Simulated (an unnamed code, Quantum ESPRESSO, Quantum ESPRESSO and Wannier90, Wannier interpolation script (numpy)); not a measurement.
## Berry curvature and Hall response of free-standing triangular Rh monolayer, spacing 3.069 A

Wanted: a Wannier model of free-standing triangular Rh monolayer, spacing 3.069 A with spin–orbit coupling, checked against the run, and its Hall response.

Main program and level: Quantum ESPRESSO and Wannier90; PBE, plane waves, spinors with spin–orbit coupling; Wannier interpolation.

### Step 1. The starting structure

The cell holds 1 atom: 1 Rh. Cell: a = 3.069 Å, b = 3.069 Å, c = 14.000 Å, α = 90.0°, β = 90.0°, γ = 120.0°. model lattice. Vacuum lies along c.

 

### Step 2. Self-consistent run

Without spin–orbit coupling the anomalous Hall conductivity of a collinear magnet vanishes, so the run uses two-component states. It also sets the energy scale for the windows of the Wannier step. With the coupling on, the direction of the moments lowers the symmetry and decides which components may be finite.

Starting order: parallel moments, majority spin along (0.00, 0.00, 1.00).

scf.in reads:

```
&control
  calculation = 'scf', prefix = 'w', outdir = './tmp', pseudo_dir = './pseudo'
/
&system
  ibrav = 0, nat = 1, ntyp = 1
  ecutwfc = 75
  occupations = 'smearing', smearing = 'fd', degauss = 0.003675
  nbnd = 29
  noncolin = .true., lspinorb = .true.
  starting_magnetization(1) = 0.088, angle1(1) = 0.0000, angle2(1) = 0.0000
/
&electrons
  conv_thr = 1e-09, mixing_beta = 0.4, mixing_mode = 'plain', electron_maxstep = 100
/
CELL_PARAMETERS angstrom
 3.06900000 0.00000000 0.00000000
 -1.53450000 2.65783200 0.00000000
 0.00000000 0.00000000 14.00000000
ATOMIC_SPECIES
 Rh 1.0 Rh.upf
ATOMIC_POSITIONS crystal
 Rh 0.00000000 0.00000000 0.50000000
K_POINTS automatic
 8 8 1 0 0 0
```

Started as:

```
$ OMP_NUM_THREADS=1 mpirun -n 2 pw.x -nk 2 -in scf.in > scf.out
```

What it wrote:

```text
[excerpt: banner, timings and solver notes left out]
Program PWSCF v.7.5 starts
     bravais-lattice index     =            0
     lattice parameter (alat)  =       5.7996  a.u.
     unit-cell volume          =     770.6356 (a.u.)^3
     number of atoms/cell      =            1
     number of atomic types    =            1
     number of electrons       =        17.00
     number of Kohn-Sham states=           29
     kinetic-energy cutoff     =      75.0000  Ry
     charge density cutoff     =     300.0000  Ry
     scf convergence threshold =      1.0E-09
     mixing beta               =       0.4000
     number of iterations used =            8  plain     mixing
     Exchange-correlation= PBE
                           (   1   4   3   4   0   0   0)
     Noncollinear calculation with spin-orbit
     celldm(1)=   5.799569  celldm(2)=   0.000000  celldm(3)=   0.000000
     celldm(4)=   0.000000  celldm(5)=   0.000000  celldm(6)=   0.000000
     crystal axes: (cart. coord. in units of alat)
               a(1) = (   1.000000   0.000000   0.000000 )
               a(2) = (  -0.500000   0.866025   0.000000 )
               a(3) = (   0.000000   0.000000   4.561746 )
     reciprocal axes: (cart. coord. in units 2 pi/alat)
               b(1) = (  1.000000  0.577350 -0.000000 )
[... cut ...]
     estimated scf accuracy    <       0.00003005 Ry
     total magnetization       =     0.00    -0.00     1.52 Bohr mag/cell
     absolute magnetization    =     1.57 Bohr mag/cell
     iteration #100     ecut=    75.00 Ry     beta= 0.40
     total energy              =    -234.36123110 Ry
     estimated scf accuracy    <       0.00000494 Ry
     total magnetization       =     0.00     0.00     1.51 Bohr mag/cell
     absolute magnetization    =     1.56 Bohr mag/cell
     End of self-consistent calculation
     convergence NOT achieved after 100 iterations: stopping
     XML data file, charge density
     Called by init_run:
     Called by electrons:
     Called by c_bands:
     Called by *egterg:
     Called by h_psi:
                                        0.00s GPU  (    2195 calls)
     General routines
     Parallel routines
=------------------------------------------------------------------------------=
   JOB DONE.
=------------------------------------------------------------------------------=
=------------------------------------------------------------------------------=
   JOB DONE.
=------------------------------------------------------------------------------=
```

Wall time 7.4 min (2 MPI ranks of Arm Neoverse V1, shared host).

No converged result was reached; the numbers in the log don't describe the system.

### Step 3. Summary of results

| Property | Result |
| --- | --- |
| Hall conductivities | none obtained |

**Reading.** The self-consistent run didn't converge, so no Wannier model was built.

[Logs and program files are shortened in this print: banners, set-up blocks, solver, clock and traceback lines can be left out without a mark of their own.]

[Logs are printed without paths, hosts, clocks, repeated set-up lines and the standing remarks that a program may print on its own settings, such as how far it seeks lower states.]

[Hosts, paths, dates, database ids (printed as entryN), source tags and the programs' standing remarks are cut or masked in the printed files.]

[Where a cell is said to come from a database of computed structures, the database is the Materials Project.]

[Lattice constants of own cells that a recipe calls measured were typed without a cited source.]
